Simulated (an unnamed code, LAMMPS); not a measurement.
# Structural relaxation of glassy 74P2O5-13Na2O-13CaO (mol %) (134 atoms), part 2 of 3

Wanted: the relaxed structure of glassy 74P2O5-13Na2O-13CaO (mol %) (134 atoms) and its electronic structure.

unnamed code; Kohn-Sham DFT, revPBE, PAW (set soft_2), plane waves.

The cell: 34 P, 6 Na, 3 Ca and 91 O. The quench rate of 500 K/ps is many orders above laboratory rates. The starting topology of bonds comes from the classical model. Sampling is at Γ alone, for a cell whose shortest periodic width is 12 Å.

So far. Step 3 (Single point at the start): The r.m.s. force component of 1.8 eV/Å and the pressure of 4.4 GPa set the starting point.

**4. Relaxation**

The atoms are relaxed in the fixed cell, aiming at the force tolerance of the input.

The input, input.yaml:

```yaml
crystal:
  lattice:
    - [12.33828, 0.0, 0.0]
    - [0.0, 12.33828, 0.0]
    - [0.0, 0.0, 12.33828]
  atoms:
    [... the 134 atom lines of step 3 ...]
kpoints:
  mp_grid: { grid: [1, 1, 1] }
hamiltonian:
  xc: revpbe
scf:
  occupations: { method: fixed }
output:
  forces: true
relax:
  f_tol: 0.03
  max_steps: 191
```

Launch:

```console
$ dft run input.yaml --threads 4 --pin off --max-ram 8192MiB --backend cpu --events-out ev --progress --plain --runs-dir out
```

Numbers of over 12 decimals in the logs are rounded to 6 here.

The log of the run:

```text
[...]
Crystal: 134 atoms, lattice volume = 1878.295 Å³
Basis set: ecut = 420 eV, 36785 PW (Γ), exchange–correlation on 180×180×180 points (8 copies of the dense FFT grid, shifted against one another)
Bands: 534, of which v1, the nominal top of the filled ones, is band 400 counted from 1 (399 counted from 0)
Symmetry: 1 space group operations
[...]
k-points: 1
[...]
SCF iter   1: F=—  HF=-91936.377527 eV  |F-HF|=—  |Δ(HF+E_count)|=         —  Δρ=8.27e-3  dr2=1.79e0  ethr=1.77e-3  ⟨swp⟩=8.0  Hψ=1960  notcnv=0  defer=132
[...]
SCF iter   3: F=—  HF=-91935.902823 eV  |F-HF|=—  |Δ(HF+E_count)|=   5.11e-2  Δρ=1.71e-3  dr2=8.49e-2  ethr=3.54e-5  ⟨swp⟩=3.0  Hψ=850  notcnv=0  defer=124
automatic band count: iteration 3 solves 526 bands in place of 534: the levels show a gap, and the empty bands left out lie too high to hold charge; the band table lists the bands solved (type scf.n_extra_bands for more)
SCF iter   4: F=—  HF=-91935.888070 eV  |F-HF|=—  |Δ(HF+E_count)|=   1.48e-2  Δρ=9.66e-4  dr2=1.74e-2  ethr=1.06e-5  ⟨swp⟩=4.0  Hψ=726  notcnv=0  defer=124
[...]
SCF iter   9: F=-91935.891733 eV  HF=-91935.891733 eV  |F-HF|=6.45e-7  |Δ(HF+E_count)|=   2.30e-6  Δρ=1.29e-5  dr2=4.75e-6  ethr=2.81e-9  ⟨swp⟩=6.0  Hψ=1609  notcnv=0
SCF 1 converged in 9 iterations: F = -91935.891733 eV  dr2 = 4.75e-6
[...]
relax step   1: F+E_penalty+E_count = -91935.89173268 eV  Δ(F+E_penalty+E_count) = +0.000e0 eV  max|allowed force component| = 6.745e0 eV/Å  Δτ_max = 0.0000 Å  (9 SCF iters, dr2 threshold 2.25e-5 eV, accepted)
[... from here on, the SCF cycles and remarks between the steps are left out ...]
relax step   2: F+E_penalty+E_count = -91942.93146148 eV  Δ(F+E_penalty+E_count) = -7.040e0 eV  max|allowed force component| = 4.840e0 eV/Å  Δτ_max = 0.1949 Å  (7 SCF iters, dr2 threshold 1.00e-4 eV, accepted)
relax step   3: F+E_penalty+E_count = -91950.37915797 eV  Δ(F+E_penalty+E_count) = -7.448e0 eV  max|allowed force component| = 1.555e0 eV/Å  Δτ_max = 0.1949 Å  (8 SCF iters, dr2 threshold 1.00e-4 eV, accepted)
relax step   4: F+E_penalty+E_count = -91952.10970032 eV  Δ(F+E_penalty+E_count) = -1.731e0 eV  max|allowed force component| = 1.126e0 eV/Å  Δτ_max = 0.1933 Å  (8 SCF iters, dr2 threshold 1.00e-4 eV, accepted)
relax step   5: F+E_penalty+E_count = -91953.09362139 eV  Δ(F+E_penalty+E_count) = -9.839e-1 eV  max|allowed force component| = 8.065e-1 eV/Å  Δτ_max = 0.1406 Å  (7 SCF iters, dr2 threshold 1.00e-4 eV, accepted)
relax step   6: F+E_penalty+E_count = -91953.88187276 eV  Δ(F+E_penalty+E_count) = -7.883e-1 eV  max|allowed force component| = 7.218e-1 eV/Å  Δτ_max = 0.1944 Å  (8 SCF iters, dr2 threshold 1.00e-4 eV, accepted)
relax step   7: F+E_penalty+E_count = -91954.52253941 eV  Δ(F+E_penalty+E_count) = -6.407e-1 eV  max|allowed force component| = 7.862e-1 eV/Å  Δτ_max = 0.2000 Å  (7 SCF iters, dr2 threshold 1.00e-4 eV, accepted)
relax step   8: F+E_penalty+E_count = -91955.04390566 eV  Δ(F+E_penalty+E_count) = -5.214e-1 eV  max|allowed force component| = 4.800e-1 eV/Å  Δτ_max = 0.1950 Å  (7 SCF iters, dr2 threshold 1.00e-4 eV, accepted)
relax step   9: F+E_penalty+E_count = -91955.48020642 eV  Δ(F+E_penalty+E_count) = -4.363e-1 eV  max|allowed force component| = 5.221e-1 eV/Å  Δτ_max = 0.2000 Å  (7 SCF iters, dr2 threshold 8.59e-5 eV, accepted)
relax step  10: F+E_penalty+E_count = -91955.86336881 eV  Δ(F+E_penalty+E_count) = -3.832e-1 eV  max|allowed force component| = 4.160e-1 eV/Å  Δτ_max = 0.1953 Å  (6 SCF iters, dr2 threshold 1.00e-4 eV, accepted)
relax step  11: F+E_penalty+E_count = -91956.20544209 eV  Δ(F+E_penalty+E_count) = -3.421e-1 eV  max|allowed force component| = 7.480e-1 eV/Å  Δτ_max = 0.1959 Å  (6 SCF iters, dr2 threshold 1.00e-4 eV, accepted)
relax step  12: F+E_penalty+E_count = -91956.58817125 eV  Δ(F+E_penalty+E_count) = -3.827e-1 eV  max|allowed force component| = 7.440e-1 eV/Å  Δτ_max = 0.1950 Å  (6 SCF iters, dr2 threshold 1.00e-4 eV, accepted)
relax step  13: F+E_penalty+E_count = -91956.97096736 eV  Δ(F+E_penalty+E_count) = -3.828e-1 eV  max|allowed force component| = 6.770e-1 eV/Å  Δτ_max = 0.1978 Å  (7 SCF iters, dr2 threshold 1.00e-4 eV, accepted)
relax step  14: F+E_penalty+E_count = -91957.37973239 eV  Δ(F+E_penalty+E_count) = -4.088e-1 eV  max|allowed force component| = 5.043e-1 eV/Å  Δτ_max = 0.1925 Å  (7 SCF iters, dr2 threshold 1.00e-4 eV, accepted)
relax step  15: F+E_penalty+E_count = -91957.68247131 eV  Δ(F+E_penalty+E_count) = -3.027e-1 eV  max|allowed force component| = 4.740e-1 eV/Å  Δτ_max = 0.1956 Å  (7 SCF iters, dr2 threshold 1.00e-4 eV, accepted)
relax step  16: F+E_penalty+E_count = -91957.93596719 eV  Δ(F+E_penalty+E_count) = -2.535e-1 eV  max|allowed force component| = 7.403e-1 eV/Å  Δτ_max = 0.1946 Å  (7 SCF iters, dr2 threshold 1.00e-4 eV, accepted)
relax step  17: F+E_penalty+E_count = -91958.10139507 eV  Δ(F+E_penalty+E_count) = -1.654e-1 eV  max|allowed force component| = 5.563e-1 eV/Å  Δτ_max = 0.1946 Å  (7 SCF iters, dr2 threshold 1.00e-4 eV, accepted)
[...]
relax step  24: F+E_penalty+E_count = -91958.66774224 eV  Δ(F+E_penalty+E_count) = +3.755e-2 eV  max|allowed force component| = 5.750e-1 eV/Å  Δτ_max = 0.2000 Å  (7 SCF iters, dr2 threshold 1.00e-4 eV, rejected (line search))
relax step  25: F+E_penalty+E_count = -91958.82026041 eV  Δ(F+E_penalty+E_count) = -1.150e-1 eV  max|allowed force component| = 1.955e-1 eV/Å  Δτ_max = 0.0972 Å  (10 SCF iters, accepted)
relax step  26: F+E_penalty+E_count = -91958.84379133 eV  Δ(F+E_penalty+E_count) = -2.353e-2 eV  max|allowed force component| = 1.712e-1 eV/Å  Δτ_max = 0.0657 Å  (7 SCF iters, dr2 threshold 4.82e-6 eV, accepted)
[...]
relax step  71: F+E_penalty+E_count = -91962.51654295 eV  Δ(F+E_penalty+E_count) = +2.256e-2 eV  max|allowed force component| = 3.120e-1 eV/Å  Δτ_max = 0.1345 Å  (8 SCF iters, dr2 threshold 1.69e-6 eV, rejected (line search))
relax step  72: F+E_penalty+E_count = -91962.54813983 eV  Δ(F+E_penalty+E_count) = -9.036e-3 eV  max|allowed force component| = 5.036e-2 eV/Å  Δτ_max = 0.0518 Å  (9 SCF iters, accepted)
relax step  73: F+E_penalty+E_count = -91962.54941440 eV  Δ(F+E_penalty+E_count) = -1.275e-3 eV  max|allowed force component| = 4.022e-2 eV/Å  Δτ_max = 0.0195 Å  (7 SCF iters, accepted)
relax step  74: F+E_penalty+E_count = -91962.55073141 eV  Δ(F+E_penalty+E_count) = -1.317e-3 eV  max|allowed force component| = 2.954e-2 eV/Å  Δτ_max = 0.0213 Å  (7 SCF iters, accepted)
relax step  75: F+E_penalty+E_count = -91962.55235185 eV  Δ(F+E_penalty+E_count) = -1.620e-3 eV  max|allowed force component| = 3.479e-2 eV/Å  Δτ_max = 0.0498 Å  (8 SCF iters, accepted)
relax step  76: F+E_penalty+E_count = -91962.55276029 eV  Δ(F+E_penalty+E_count) = -4.084e-4 eV  max|allowed force component| = 6.061e-2 eV/Å  Δτ_max = 0.0360 Å  (8 SCF iters, accepted)
[...]
relax step  79: F+E_penalty+E_count = -91962.55710624 eV  Δ(F+E_penalty+E_count) = -1.993e-3 eV  max|allowed force component| = 1.360e-1 eV/Å  Δτ_max = 0.1208 Å  (9 SCF iters, accepted)
[...]
relax step  81: F+E_penalty+E_count = -91962.56022811 eV  Δ(F+E_penalty+E_count) = -1.676e-3 eV  max|allowed force component| = 7.806e-2 eV/Å  Δτ_max = 0.0678 Å  (9 SCF iters, accepted)
relax step  82: F+E_penalty+E_count = -91962.56279347 eV  Δ(F+E_penalty+E_count) = -2.565e-3 eV  max|allowed force component| = 1.295e-1 eV/Å  Δτ_max = 0.0418 Å  (8 SCF iters, accepted)
[...]
relax step 102: F+E_penalty+E_count = -91963.01022715 eV  Δ(F+E_penalty+E_count) = -1.199e-2 eV  max|allowed force component| = 1.061e-1 eV/Å  Δτ_max = 0.0652 Å  (7 SCF iters, dr2 threshold 1.54e-5 eV, accepted)
relax step 103: F+E_penalty+E_count = -91963.01998078 eV  Δ(F+E_penalty+E_count) = -9.754e-3 eV  max|allowed force component| = 9.071e-2 eV/Å  Δτ_max = 0.0498 Å  (7 SCF iters, dr2 threshold 4.23e-6 eV, accepted)
relax step 104: F+E_penalty+E_count = -91963.02636749 eV  Δ(F+E_penalty+E_count) = -6.387e-3 eV  max|allowed force component| = 7.503e-2 eV/Å  Δτ_max = 0.0458 Å  (6 SCF iters, dr2 threshold 3.09e-6 eV, accepted)
relax step 105: F+E_penalty+E_count = -91963.03373905 eV  Δ(F+E_penalty+E_count) = -7.372e-3 eV  max|allowed force component| = 9.546e-2 eV/Å  Δτ_max = 0.0662 Å  (7 SCF iters, dr2 threshold 3.85e-6 eV, accepted)
relax step 106: F+E_penalty+E_count = -91963.03967962 eV  Δ(F+E_penalty+E_count) = -5.941e-3 eV  max|allowed force component| = 8.141e-2 eV/Å  Δτ_max = 0.0737 Å  (7 SCF iters, dr2 threshold 6.23e-6 eV, accepted)
relax step 107: F+E_penalty+E_count = -91963.04494357 eV  Δ(F+E_penalty+E_count) = -5.264e-3 eV  max|allowed force component| = 6.323e-2 eV/Å  Δτ_max = 0.0353 Å  (6 SCF iters, dr2 threshold 4.82e-6 eV, accepted)
relax step 108: F+E_penalty+E_count = -91963.04955245 eV  Δ(F+E_penalty+E_count) = -4.609e-3 eV  max|allowed force component| = 5.275e-2 eV/Å  Δτ_max = 0.0203 Å  (6 SCF iters, dr2 threshold 2.41e-6 eV, accepted)
relax step 109: F+E_penalty+E_count = -91963.05201611 eV  Δ(F+E_penalty+E_count) = -2.464e-3 eV  max|allowed force component| = 3.372e-2 eV/Å  Δτ_max = 0.0157 Å  (6 SCF iters, dr2 threshold 1.68e-6 eV, accepted)
relax step 110: F+E_penalty+E_count = -91963.05335952 eV  Δ(F+E_penalty+E_count) = -1.343e-3 eV  max|allowed force component| = 3.194e-2 eV/Å  Δτ_max = 0.0159 Å  (8 SCF iters, accepted)
relax step 111: F+E_penalty+E_count = -91963.05425203 eV  Δ(F+E_penalty+E_count) = -8.925e-4 eV  max|allowed force component| = 2.566e-2 eV/Å  Δτ_max = 0.0113 Å  (7 SCF iters, accepted)
SCF converged after 7 iterations
Free energy (F): -91963.054252 eV
[...]
Internal energy: -91963.054252 eV  (E = F + TS)
E sigma→0 (E₀):  -91963.054252 eV
Fermi energy:    2.885198 eV
[...]
--- Forces (eV/Å), atoms counted from 1 ---
  atom   1  P      0.01072317    -0.00923680    -0.01340020
  atom   2  P     -0.00373475    -0.01188996     0.01907473
  atom   3  P      0.01977959    -0.01765928     0.02566272
  atom   4  P     -0.01161458     0.00940814     0.01404804
  atom   5  P      0.00322482     0.00463531     0.01595970
  atom   6  P      0.00081882     0.00173219    -0.00750520
  atom   7  P     -0.00299594    -0.00010562    -0.00868485
  atom   8  P     -0.00037833     0.00335874     0.00997588
  atom   9  P      0.00583576     0.02148101    -0.00616751
  atom  10  P      0.00043188     0.00850729     0.00408569
  atom  11  P     -0.00927154     0.02423956     0.00613251
  atom  12  P     -0.00871420     0.00508675    -0.01328706
  atom  13  P     -0.00753636     0.00522795     0.01299846
  atom  14  P      0.00234390    -0.01058560     0.00024819
[...]
atom 133  O      0.00180265    -0.00035087     0.00142206
  atom 134  O     -0.00635384     0.00115893     0.00133059
  max |Σ_I F_I| component: 1.18e-4 eV/Å
--- Relaxed structure (111 steps of the walk, 109 accepted, 0 SCFs on fresh bases) ---
  F+E_penalty+E_count = -91963.05425203 eV   max|allowed force component| = 2.566e-2 eV/Å
  atoms:
    - { symbol: P, position: [0.316102, 0.921410, 0.242437] }
    - { symbol: P, position: [0.037011, 0.906044, 0.598073] }
    - { symbol: P, position: [0.335562, 0.710193, -0.064602] }
    - { symbol: P, position: [0.030155, 0.660511, 0.636554] }
[...]
- { symbol: O, position: [0.817380, 0.582807, 0.370408] }
```

It took 40 min on 4 threads of Arm Neoverse V2, shared host; peak memory 2.6 GiB; 2.6 h of CPU time.

Relaxation path (22 of 111):

```tsv
step	energy less that of the first step (eV)	largest force component (eV/Å)
1	0.0000	6.7450
6	-17.9901	0.7218
11	-20.3137	0.7480
17	-22.2097	0.5563
22	-22.7447	0.5532
27	-22.9763	0.1542
32	-23.0856	0.2115
38	-23.3669	0.4050
43	-24.0088	0.6108
48	-24.7461	1.4037
53	-25.3789	0.4480
59	-26.1520	0.2493
64	-26.4924	0.2695
69	-26.6341	0.2556
74	-26.6590	0.0295
80	-26.6668	0.0471
85	-26.6791	0.0641
90	-26.7059	0.1511
95	-26.9345	0.2989
101	-27.1065	0.1730
106	-27.1479	0.0814
111	-27.1625	0.0257
```

Relaxation steps 24, 71 were tried and not accepted.

The atoms that moved most (Å):

```tsv
atom	dx	dy	dz	length
O81	1.092	-2.014	-2.529	3.412
O130	2.722	0.589	-0.793	2.896
O107	1.137	-2.192	1.300	2.791
Na36	2.287	-0.521	1.456	2.761
O52	1.512	0.581	2.053	2.615
O61	0.498	1.878	1.609	2.522
P3	1.893	-0.441	-1.436	2.416
Ca43	-1.567	1.487	-0.333	2.186
```

The relaxation changed the energy by -203 meV/atom, and atoms moved by 1.2 Å r.m.s., 3.4 Å at most.

**5. Distances and neighbours after relaxation**

Bonds before and after, by the cutoffs listed below:

```tsv
pair	bonds before	bonds after	mean before (Å)	mean after (Å)	spread before (Å)	spread after (Å)
O-P	141	136	1.560	1.576	0.072	0.083
O-Na	26	32	2.490	2.479	0.233	0.180
```

Density 2.45 g/cm³, 14.02 Å³ an atom.

Pair distribution functions g(r), in bins of 0.2 Å:

```tsv
r (Å)	total	O-O	O-P	O-Na	O-Ca	P-P	P-Na
1.40	1.42	0.00	4.12	0.00	0.00	0.00	0.00
1.60	2.85	0.00	8.29	0.00	0.00	0.00	0.00
1.80	0.30	0.00	0.87	0.00	0.00	0.00	0.00
2.00	0.00	0.00	0.00	0.00	0.00	0.00	0.00
2.20	0.12	0.00	0.00	1.10	1.64	0.00	0.00
2.40	0.90	1.19	0.00	3.83	3.87	0.00	0.00
2.60	2.27	4.60	0.00	1.61	1.70	0.00	0.00
2.80	0.57	0.84	0.12	0.54	1.04	0.96	0.00
3.00	0.85	0.86	0.29	0.30	0.31	4.72	0.40
3.20	0.85	0.80	0.96	0.41	0.53	0.78	1.76
3.40	0.89	0.80	1.25	0.12	0.24	0.11	1.92
3.60	0.97	0.75	1.30	0.74	0.62	0.00	2.52
3.80	0.91	0.57	1.42	0.67	0.94	0.27	1.78
4.00	1.20	0.72	1.98	0.94	0.85	0.80	0.90
4.20	1.05	0.87	1.26	1.31	1.27	1.03	0.83
4.40	0.99	1.07	0.81	1.20	1.42	1.12	0.57
4.60	1.01	1.21	0.63	1.63	0.64	1.59	0.34
4.80	1.17	1.36	0.79	1.60	1.20	1.46	0.95
5.00	1.08	1.28	0.73	1.33	1.43	1.29	0.59
5.20	0.99	1.04	0.96	0.86	0.72	1.10	1.22
5.40	0.94	0.96	0.89	0.60	1.12	1.21	1.63
5.60	0.88	0.78	1.03	0.65	0.87	0.91	1.52
5.80	1.11	1.07	1.29	0.77	0.49	0.96	1.10
6.00	0.91	0.77	1.10	0.80	0.69	0.90	0.91
```

Bonds by pair of elements; cutoffs follow the first minimum of g(r), held within bounds set by covalent radii, and pairs that aren't listed don't count as bonded:

```tsv
pair A-B	cutoff (Å)	bonds	mean length (Å)	spread (Å)	shortest (Å)	B about A	A about B
O-P	2.11	136	1.58	0.083	1.45	1.50	4
O-Na	2.98	32	2.48	0.18	2.18	0.352	5.33
O-Ca	2.83	17	2.44	0.157	2.20	0.187	5.67
```

The cutoff for O-Ca falls short of the minimum of g(r), so counts run low and odd coordinations can be artefacts.

How many atoms have how many bonded neighbours:

```tsv
element	mean	1	2	3	4	5	6	7
Ca	5.67	0	0	0	0	2	0	1
Na	5.33	0	0	0	1	2	3	0
O	2.03	13	64	12	2	0	0	0
P	4	0	0	0	34	0	0	0
```

Bond angles (no mean is given where the spread exceeds 20°):

```tsv
angle	count	mean (°)	spread (°)
O-P-O	204	109	7.1
O-Na-O	71	-	-
P-O-P	45	136	10.7
O-Ca-O	41	-	-
Na-O-P	35	-	-
```

Oxygen atoms by the number of network formers (Si, P, Ge, B, Al, As, Ga) bound to them:

```tsv
network formers bound to O	O atoms	per cent
0	0	0
1	46	50.5
2	45	49.5
```

Network units: each former by its oxygen neighbours and how many of them bridge to another former:

```tsv
former	O neighbours	bridging O	atoms
P	4	1	1
P	4	2	12
P	4	3	19
P	4	4	2
```

Bond length by coordination (bonds to H left out):

```tsv
element	coordination	atoms	mean bond length (Å)
Ca	5	2	2.43
Ca	7	1	2.46
Na	4	1	2.44
Na	5	2	2.45
Na	6	3	2.51
O	1	13	1.46
O	2	64	1.73
O	3	12	2.10
O	4	2	2.32
```

Rings of the network by King's shortest-path rule, up to 12 atoms, one path for each pair of neighbours; H, halogens, alkali and alkaline-earth atoms are left out, and the last column divides by all other atoms, bonded or not:

```tsv
ring size (atoms)	rings	per network atom
8	2	0.016
10	2	0.016
12	2	0.016
```

For some of the pairs, g(r) has its first main peak near 2.6 Å (O-O), 1.6 Å (O-P), 2.4 Å (O-Na), 2.4 Å (O-Ca), 3.0 Å (P-P) and 3.7 Å (P-Na). The O-P-O angle averages 109° with a spread of 7°. 50 % of the oxygens bridge two formers (P) and 50 % are non-bridging. The commonest P unit has 4 oxygens, 3 of them shared with other formers (19 of 34 atoms). Rings of 8, 10 and 12 atoms are the most common (33 % each of those counted); sizes run from 8 to 12, where the search stops.

[end of part 2 of 3]

[Logs are printed without paths, hosts, clocks, repeated set-up lines and the standing remarks that a program may print on its own settings, such as how far it seeks lower states.]

[Hosts, paths, dates, database ids (printed as entryN), source tags and the programs' standing remarks are cut or masked in the printed files.]
